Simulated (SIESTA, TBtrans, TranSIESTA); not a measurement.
# Transport through 3 layers of MgO(001) between Pd(100) leads (relaxed at zero bias, lead layers held), part 3 of 4

Which level of theory is enough for the transmission of 3 layers of MgO(001) between Pd(100) leads (relaxed at zero bias, lead layers held)? The current runs along the third cell vector; the first and last atoms are layers of the leads.

SIESTA 5.4.2, TranSIESTA 5.4.2 and TBtrans 5.4.2; PBE, numerical atomic orbitals (DZP), PseudoDojo norm-conserving files converted to PSML; other levels are named step by step (the session's first sound run).

So far, conductance (G₀): step 5 (transmission at zero bias) 0.00545. Also open channels of the lead: step 5 1.62.

In doubt: a PseudoDojo file used here is known to give poor structures and forces (steps 6, 7, 8, 9, 12), which bears on pressures, cells, forces and phonons.

## 6. Self-consistent junction, 0 V, case periodic cell

This step: PBE, numerical atomic orbitals (DZP), PseudoDojo norm-conserving files converted to PSML; periodic run of the junction (SIESTA 5.4.2).

Changed here: periodic cell. A periodic run needs no contour and no self-energies in its cycle; at zero bias it agrees with the open one where the leads screen well.

DEV.fdf

```
SystemLabel DEV
NumberOfAtoms 19
NumberOfSpecies 3
%block ChemicalSpeciesLabel
  1 46 Pd
  2 8 O
  3 12 Mg
%endblock ChemicalSpeciesLabel
LatticeConstant 1.0 Ang
%block LatticeVectors
  2.786001 0.000000 0.000000
  0.000000 2.786001 0.000000
  0.000000 0.000000 32.300000
%endblock LatticeVectors
AtomicCoordinatesFormat Ang
%block AtomicCoordinatesAndAtomicSpecies
  0.000000 0.000000 0.985000 1
  1.393000 1.393000 2.955000 1
  0.000000 0.000000 4.925000 1
  1.393000 1.393000 6.895000 1
  -0.000001 -0.000001 8.791416 1
  1.393000 1.393000 10.719130 1
  1.393000 1.393000 13.036782 2
  -0.000000 -0.000000 12.941588 3
  -0.000000 -0.000000 15.154575 2
  1.393000 1.393000 15.153432 3
  1.393000 1.393000 17.279576 2
  0.000000 0.000000 17.363649 3
  1.393000 1.393000 19.612675 1
  -0.000000 -0.000000 21.559197 1
  1.393000 1.393000 23.480405 1
  0.000000 0.000000 25.405000 1
  1.393000 1.393000 27.375000 1
  0.000000 0.000000 29.345000 1
  1.393000 1.393000 31.315000 1
%endblock AtomicCoordinatesAndAtomicSpecies
XC.Functional GGA
XC.Authors PBE
PAO.BasisSize DZP
PAO.EnergyShift 0.01 Ry
PAO.SplitNorm 0.15
Mesh.Cutoff 300 Ry
ElectronicTemperature 300 K
Spin non-polarized
MaxSCFIterations 200
SCF.MustConverge true
SCF.DM.Tolerance 0.0001
SCF.H.Tolerance 0.001 eV
SCF.Mixer.Method Pulay
SCF.Mixer.Weight 0.05
SCF.Mixer.History 10
WriteMullikenPop 1
%block kgrid.MonkhorstPack
  10 0 0 0.0
  0 10 0 0.0
  0 0 2 0.0
%endblock kgrid.MonkhorstPack
%block TS.Elecs
  Left
  Right
%endblock TS.Elecs
%block TS.Elec.Left
  HS ELEC.TSHS
  DM-init bulk
  chemical-potential Left
  semi-inf-direction -A3
  electrode-position 1
  bulk true
  Eta 0.0001 eV
  Out-of-core true
  tbt.Out-of-core false
%endblock TS.Elec.Left
%block TS.Elec.Right
  HS ELEC.TSHS
  DM-init bulk
  chemical-potential Right
  semi-inf-direction +A3
  electrode-position end -1
  bulk true
  Eta 0.0001 eV
  Out-of-core true
  tbt.Out-of-core false
%endblock TS.Elec.Right
%block TS.ChemPots
  Left
  Right
%endblock TS.ChemPots
%block TS.ChemPot.Left
  mu V/2
  contour.eq
    begin
      C-Left
      T-Left
    end
%endblock TS.ChemPot.Left
%block TS.Contour.C-Left
  part circle
  from -110.0 eV + V/2 to -10 kT + V/2
  points 40
  method g-legendre
%endblock TS.Contour.C-Left
%block TS.Contour.T-Left
  part tail
  from prev to inf
  points 10
  method g-fermi
%endblock TS.Contour.T-Left
%block TS.ChemPot.Right
  mu -V/2
  contour.eq
    begin
      C-Right
      T-Right
    end
%endblock TS.ChemPot.Right
%block TS.Contour.C-Right
  part circle
  from -110.0 eV - V/2 to -10 kT - V/2
  points 40
  method g-legendre
%endblock TS.Contour.C-Right
%block TS.Contour.T-Right
  part tail
  from prev to inf
  points 10
  method g-fermi
%endblock TS.Contour.T-Right
TS.Elecs.Neglect.Principal true
TS.Contours.Eq.Pole 2.5 eV
%block TS.Contours.nEq
  neq
%endblock TS.Contours.nEq
%block TS.Contour.nEq.neq
  part line
  from -|V|/2 - 5 kT to |V|/2 + 5 kT
  delta 0.02 eV
  method mid-rule
%endblock TS.Contour.nEq.neq
Diag.ParallelOverK true
SaveElectrostaticPotential true
DM.UseSaveDM true
SolutionMethod diagon
TS.HS.Save true
```

Started as:

```
$ OMP_NUM_THREADS=1 mpirun -n 4 siesta DEV.fdf > periodic.scf0.out
```

The program printed:

```text
[...]
initatomlists: Number of atoms, orbitals, and projectors:     19   313   297
siesta: k-grid: Number of k-points = 116
Attempting to read DM from file... Failed...
InitMesh: MESH = 30 x 30 x 360 = 324000
[...]
iscf     Eharris(eV)        E_KS(eV)     FreeEng(eV)     dDmax    Ef(eV) dHmax(eV)
[...]
scf:   40   -54118.375590   -54118.375590   -54118.439769  0.000008 -5.438159  0.001517
   scf:   41   -54118.375590   -54118.375590   -54118.439769  0.000004 -5.438161  0.001482
   scf:   42   -54118.375590   -54118.375590   -54118.439769  0.000011 -5.438158  0.001380
   scf:   43   -54118.375590   -54118.375590   -54118.439769  0.000006 -5.438155  0.000991
[...]
SCF Convergence by DM+H criterion
max |DM_out - DM_in|         :     0.0000061308
max |H_out - H_in|      (eV) :     0.0009910487
SCF cycle converged after 43 iterations
siesta:         Total =  -54118.375590
siesta:         Fermi =      -5.438155
Job completed
```

Wall time 3.5 min (4 MPI ranks of Arm Neoverse V1, shared host); peak memory 1 GiB.

Counted from each run's Fermi level, the end layer's on-site energies lie 0.049 eV from those of the bulk electrode, a small step on average.

## 7. T(E) at 0 V, case periodic cell

This step: PBE, numerical atomic orbitals (DZP), PseudoDojo norm-conserving files converted to PSML; Hamiltonian of the periodic cell between leads' self-energies (TBtrans 5.4.2).

TBT.fdf

```
TS.Voltage 0 eV
TBT.HS DEV.TSHS
%block TBT.k
  18 0 0 0.0
  0 18 0 0.0
  0 0 1 0.0
%endblock TBT.k
%block TBT.Contour.line
  from -0.62 eV to 0.62 eV
  delta 0.04 eV
  method mid-rule
%endblock TBT.Contour.line
TBT.T.Bulk true
TBT.DOS.Gf true
TBT.T.Eig 0
TBT.Elecs.Eta 0.0001 eV
%include DEV.fdf
```

Started as:

```
$ OMP_NUM_THREADS=1 mpirun -n 4 tbtrans TBT.fdf > periodic.tbt0.out
```

The program printed:

```text
[set-up: chosen lines alone; mixer, timer, moment and ruler lines and repeats of a warning are left out throughout]
                           *  WELCOME TO TBtrans  *
reinit: Reading from file TBT.fdf
reinit: System Label: DEV
tbt: Number of transport k-points = 164
tbt: Electronic temperature (reference)             =  300.0000 K
tbt: No applied bias
tbt:           >> Electrodes <<
tbt: >> Left
tbt:   Chemical shift                               =    0.000000 eV
tbt:   Electronic temperature                       =  300.000000 K
[...]
tbt:   Chemical shift                               =    0.000000 eV
tbt:   Electronic temperature                       =  300.000000 K
tbt:   Electrode self-energy imaginary Eta          =  0.1000E-03 eV
ts:              >> TBtrans contour <<
 Left principal cell is perfect!
 Right principal cell is perfect!
Region (11): [A]-device
  [ 5 -- 15 ]
  [ 1 -- 4 ]
  [ 16 -- 19 ]
  [ 12 -- 15 ]
Region (3): [TRI] device region
tbt: [memory] sum of electrode and sparse: 7.535 MB
tbt: Estimated file size of DEV.TBT.nc: 6.139 MB
[...]
Currents (ensure entire Fermi function window):
Left -> Right, V [V] / I [A]:  0.00000     V /  0.00000     A
Left -> Right, V [V] / P [W]:  0.00000     V /  0.00000     W
```

Elapsed: 67 s, on 4 MPI ranks; peak memory 0.19 GiB.

One spin. Transmission against energy, zero at the Fermi level:

```tsv
energy (eV)	transmission
-0.600	0.00317
-0.560	0.00402
-0.480	0.00489
-0.440	0.00392
-0.360	0.00447
-0.320	0.00522
-0.240	0.00638
-0.200	0.00507
-0.160	0.00784
-0.080	0.00783
-0.040	0.00772
0.000	0.00503
0.040	0.00418
0.080	0.00600
0.160	0.00470
0.200	0.00489
0.240	0.00506
0.320	0.00541
0.360	0.00557
0.440	0.00591
0.480	0.00607
0.560	0.00639
0.600	0.00654
```

The conductance is 0.00572 G0, 4.9 % over that of the case PBE, DZP. That is a thermal mean; T at the Fermi level itself gives 0.00503 G0, and T(E) is not smooth near it. Per area that is a resistance of 0.175 Ω µm².

## 8. Self-consistent junction, 0 V, case basis SZP, periodic cell

This step: PBE, numerical atomic orbitals (SZP), PseudoDojo norm-conserving files converted to PSML; periodic run of the junction (SIESTA 5.4.2).

Changed here: basis SZP, periodic cell. A smaller basis is cheaper as a rule and a larger one more complete; the conductance shows what that is worth. The electrode was run again at this level first.

Changes to DEV.fdf since step 6:

```diff
@@ -38,3 +38,3 @@
 XC.Authors PBE
-PAO.BasisSize DZP
+PAO.BasisSize SZP
 PAO.EnergyShift 0.01 Ry
```

Started as:

```
$ OMP_NUM_THREADS=1 mpirun -n 4 siesta DEV.fdf > szp.scf0.out
```

The program printed:

```text
[...]
initatomlists: Number of atoms, orbitals, and projectors:     19   220   297
siesta: k-grid: Number of k-points = 116
Attempting to read DM from file... Failed...
InitMesh: MESH = 30 x 30 x 360 = 324000
[...]
iscf     Eharris(eV)        E_KS(eV)     FreeEng(eV)     dDmax    Ef(eV) dHmax(eV)
[...]
scf:   35   -54112.105736   -54112.105736   -54112.172467  0.000015 -5.616314  0.001930
   scf:   36   -54112.105734   -54112.105735   -54112.172468  0.000018 -5.616367  0.001049
   scf:   37   -54112.105732   -54112.105733   -54112.172468  0.000030 -5.616385  0.001026
   scf:   38   -54112.105731   -54112.105732   -54112.172468  0.000020 -5.616414  0.000489
[...]
SCF Convergence by DM+H criterion
max |DM_out - DM_in|         :     0.0000196874
max |H_out - H_in|      (eV) :     0.0004894232
SCF cycle converged after 38 iterations
siesta:         Total =  -54112.105732
siesta:         Fermi =      -5.616414
Job completed
```

Run time: 94 s. Hardware: 4 MPI ranks; peak memory 0.92 GiB.

Counted from each run's Fermi level, the end layer's on-site energies lie 0.056 eV from those of the bulk electrode, a step that scatters a little. The largest force on an atom between the electrode layers is 0.73 eV/Å.

## 9. T(E) at 0 V, case basis SZP, periodic cell

This step: PBE, numerical atomic orbitals (SZP), PseudoDojo norm-conserving files converted to PSML; Hamiltonian of the periodic cell between leads' self-energies (TBtrans 5.4.2).

TBT.fdf is that of step 7.

Started as:

```
$ OMP_NUM_THREADS=1 mpirun -n 4 tbtrans TBT.fdf > szp.tbt0.out
```

The program printed:

```text
[set-up: chosen lines alone; mixer, timer, moment and ruler lines and repeats of a warning are left out throughout]
                           *  WELCOME TO TBtrans  *
reinit: Reading from file TBT.fdf
reinit: System Label: DEV
tbt: Number of transport k-points = 164
tbt: Electronic temperature (reference)             =  300.0000 K
tbt: No applied bias
tbt:           >> Electrodes <<
tbt: >> Left
tbt:   Chemical shift                               =    0.000000 eV
tbt:   Electronic temperature                       =  300.000000 K
[...]
tbt:   Chemical shift                               =    0.000000 eV
tbt:   Electronic temperature                       =  300.000000 K
tbt:   Electrode self-energy imaginary Eta          =  0.1000E-03 eV
ts:              >> TBtrans contour <<
 Left principal cell is perfect!
 Right principal cell is perfect!
Region (11): [A]-device
  [ 5 -- 15 ]
  [ 1 -- 4 ]
  [ 16 -- 19 ]
  [ 12 -- 15 ]
Region (3): [TRI] device region
tbt: [memory] sum of electrode and sparse: 4.850 MB
tbt: Estimated file size of DEV.TBT.nc: 4.334 MB
[...]
Currents (ensure entire Fermi function window):
Left -> Right, V [V] / I [A]:  0.00000     V /  0.00000     A
Left -> Right, V [V] / P [W]:  0.00000     V /  0.00000     W
```

Wall time 24 s (4 MPI ranks); peak memory 0.2 GiB.

One spin. Transmission against energy, zero at the Fermi level:

```tsv
energy (eV)	transmission
-0.600	0.00608
-0.560	0.00623
-0.480	0.00642
-0.440	0.00659
-0.360	0.00773
-0.320	0.0133
-0.240	0.00968
-0.200	0.0121
-0.160	0.0164
-0.080	0.0190
-0.040	0.0229
0.000	0.00887
0.040	0.00490
0.080	0.00474
0.160	0.00463
0.200	0.00495
0.240	0.00511
0.320	0.00542
0.360	0.00557
0.440	0.00585
0.480	0.00599
0.560	0.00631
0.600	0.00644
```

The conductance is 0.0112 G0, 2.1 times that of the case PBE, DZP. That is a thermal mean; T at the Fermi level itself gives 0.00887 G0, and T(E) is not smooth near it. Per area that is a resistance of 0.0891 Ω µm².

## 10. The junction at zero bias, case functional LDA, periodic cell

This step: LDA, numerical atomic orbitals (DZP), PseudoDojo norm-conserving files converted to PSML; periodic run of the junction (SIESTA 5.4.2).

Changed here: functional LDA, periodic cell. The functional moves the levels of the channel against the Fermi level. The electrode was run again at this level first.

Changes to DEV.fdf since step 8:

```diff
@@ -36,5 +36,5 @@
 %endblock AtomicCoordinatesAndAtomicSpecies
-XC.Functional GGA
-XC.Authors PBE
-PAO.BasisSize SZP
+XC.Functional LDA
+XC.Authors PW92
+PAO.BasisSize DZP
 PAO.EnergyShift 0.01 Ry
```

Started as:

```
$ OMP_NUM_THREADS=1 mpirun -n 4 siesta DEV.fdf > lda.scf0.out
```

The program printed:

```text
[...]
initatomlists: Number of atoms, orbitals, and projectors:     19   313   297
siesta: k-grid: Number of k-points = 116
Attempting to read DM from file... Failed...
InitMesh: MESH = 30 x 30 x 360 = 324000
[...]
iscf     Eharris(eV)        E_KS(eV)     FreeEng(eV)     dDmax    Ef(eV) dHmax(eV)
[...]
scf:   37   -53920.569761   -53920.569761   -53920.634876  0.000015 -5.639457  0.001867
   scf:   38   -53920.569761   -53920.569761   -53920.634876  0.000010 -5.639452  0.002127
   scf:   39   -53920.569761   -53920.569761   -53920.634876  0.000006 -5.639456  0.001317
   scf:   40   -53920.569761   -53920.569761   -53920.634876  0.000012 -5.639451  0.000846
[...]
SCF Convergence by DM+H criterion
max |DM_out - DM_in|         :     0.0000122455
max |H_out - H_in|      (eV) :     0.0008462430
SCF cycle converged after 40 iterations
siesta:         Total =  -53920.569761
siesta:         Fermi =      -5.639451
Job completed
```

Elapsed: 3.2 min, on 4 MPI ranks; peak memory 1 GiB.

Counted from each run's Fermi level, the end layer's on-site energies lie 0.051 eV from those of the bulk electrode, a step that scatters a little. The largest force on an atom between the electrode layers is 0.32 eV/Å.

## 11. T(E) at 0 V, case functional LDA, periodic cell

This step: LDA, numerical atomic orbitals (DZP), PseudoDojo norm-conserving files converted to PSML; Hamiltonian of the periodic cell between leads' self-energies (TBtrans 5.4.2).

TBT.fdf is that of step 9.

Started as:

```
$ OMP_NUM_THREADS=1 mpirun -n 4 tbtrans TBT.fdf > lda.tbt0.out
```

The program printed:

```text
[set-up: chosen lines alone; mixer, timer, moment and ruler lines and repeats of a warning are left out throughout]
                           *  WELCOME TO TBtrans  *
reinit: Reading from file TBT.fdf
reinit: System Label: DEV
tbt: Number of transport k-points = 164
tbt: Electronic temperature (reference)             =  300.0000 K
tbt: No applied bias
tbt:           >> Electrodes <<
tbt: >> Left
tbt:   Chemical shift                               =    0.000000 eV
tbt:   Electronic temperature                       =  300.000000 K
[...]
tbt:   Chemical shift                               =    0.000000 eV
tbt:   Electronic temperature                       =  300.000000 K
tbt:   Electrode self-energy imaginary Eta          =  0.1000E-03 eV
ts:              >> TBtrans contour <<
 Left principal cell is perfect!
 Right principal cell is perfect!
Region (11): [A]-device
  [ 5 -- 15 ]
  [ 1 -- 4 ]
  [ 16 -- 19 ]
  [ 12 -- 15 ]
Region (3): [TRI] device region
tbt: [memory] sum of electrode and sparse: 6.953 MB
tbt: Estimated file size of DEV.TBT.nc: 6.139 MB
[...]
Currents (ensure entire Fermi function window):
Left -> Right, V [V] / I [A]:  0.00000     V /  0.00000     A
Left -> Right, V [V] / P [W]:  0.00000     V /  0.00000     W
```

The job ended after 65 s (4 MPI ranks; peak memory 0.21 GiB).

One spin. Transmission against energy, zero at the Fermi level:

energy (eV), transmission and a bar from the least value:
```
   -0.600    0.00328 
   -0.560    0.00503 #########
   -0.520    0.00409 ####
   -0.480    0.00516 ##########
   -0.440    0.00359 ##
   -0.400    0.00397 ####
   -0.360    0.00432 ######
   -0.320    0.00561 ############
   -0.280    0.00494 #########
   -0.240    0.00511 ##########
   -0.200    0.00524 ##########
   -0.160    0.00807 #########################
   -0.120    0.00757 #######################
   -0.080    0.00892 ##############################
   -0.040    0.00811 ##########################
    0.000    0.00714 #####################
    0.040    0.00426 #####
    0.080    0.00514 ##########
    0.120    0.00460 #######
    0.160    0.00480 ########
    0.200    0.00499 #########
    0.240    0.00517 ##########
    0.280    0.00535 ###########
    0.320    0.00553 ############
    0.360    0.00572 #############
    0.400    0.00589 ##############
    0.440    0.00605 ###############
    0.480    0.00623 ################
    0.520    0.00638 ################
    0.560    0.00653 #################
    0.600    0.00683 ###################
```

The conductance is 0.00659 G0, 21 % over that of the case PBE, DZP. Per area that is a resistance of 0.152 Ω µm².

## 12. The junction at zero bias

This step: PBE, numerical atomic orbitals (DZP), PseudoDojo norm-conserving files converted to PSML; periodic run of the junction (SIESTA 5.4.2).

 The transverse mesh named in this case acts in the transmission step alone.

Changes to DEV.fdf since step 10:

```diff
@@ -36,4 +36,4 @@
 %endblock AtomicCoordinatesAndAtomicSpecies
-XC.Functional LDA
-XC.Authors PW92
+XC.Functional GGA
+XC.Authors PBE
 PAO.BasisSize DZP
```

Started as:

```
$ OMP_NUM_THREADS=1 mpirun -n 4 siesta DEV.fdf > dense.scf0.out
```

The program printed:

```text
[...]
initatomlists: Number of atoms, orbitals, and projectors:     19   313   297
siesta: k-grid: Number of k-points = 116
Attempting to read DM from file... Failed...
InitMesh: MESH = 30 x 30 x 360 = 324000
[...]
iscf     Eharris(eV)        E_KS(eV)     FreeEng(eV)     dDmax    Ef(eV) dHmax(eV)
[...]
scf:   40   -54118.375590   -54118.375590   -54118.439769  0.000008 -5.438159  0.001517
   scf:   41   -54118.375590   -54118.375590   -54118.439769  0.000004 -5.438161  0.001482
   scf:   42   -54118.375590   -54118.375590   -54118.439769  0.000011 -5.438158  0.001380
   scf:   43   -54118.375590   -54118.375590   -54118.439769  0.000006 -5.438155  0.000991
[...]
SCF Convergence by DM+H criterion
max |DM_out - DM_in|         :     0.0000061308
max |H_out - H_in|      (eV) :     0.0009910487
SCF cycle converged after 43 iterations
siesta:         Total =  -54118.375590
siesta:         Fermi =      -5.438155
Job completed
```

Elapsed: 3.4 min, on 4 MPI ranks; peak memory 1 GiB.

Counted from each run's Fermi level, the end layer's on-site energies lie 0.049 eV from those of the bulk electrode, a small step on average.

[end of part 3 of 4]

[Logs are printed without paths, hosts, clocks, repeated set-up lines and the standing remarks that a program may print on its own settings, such as how far it seeks lower states.]

[Hosts, paths, dates, database ids (printed as entryN), source tags and the programs' standing remarks are cut or masked in the printed files.]

[The hand estimate by Mott's formula is printed only where it lies within 25 % of the full integral.]
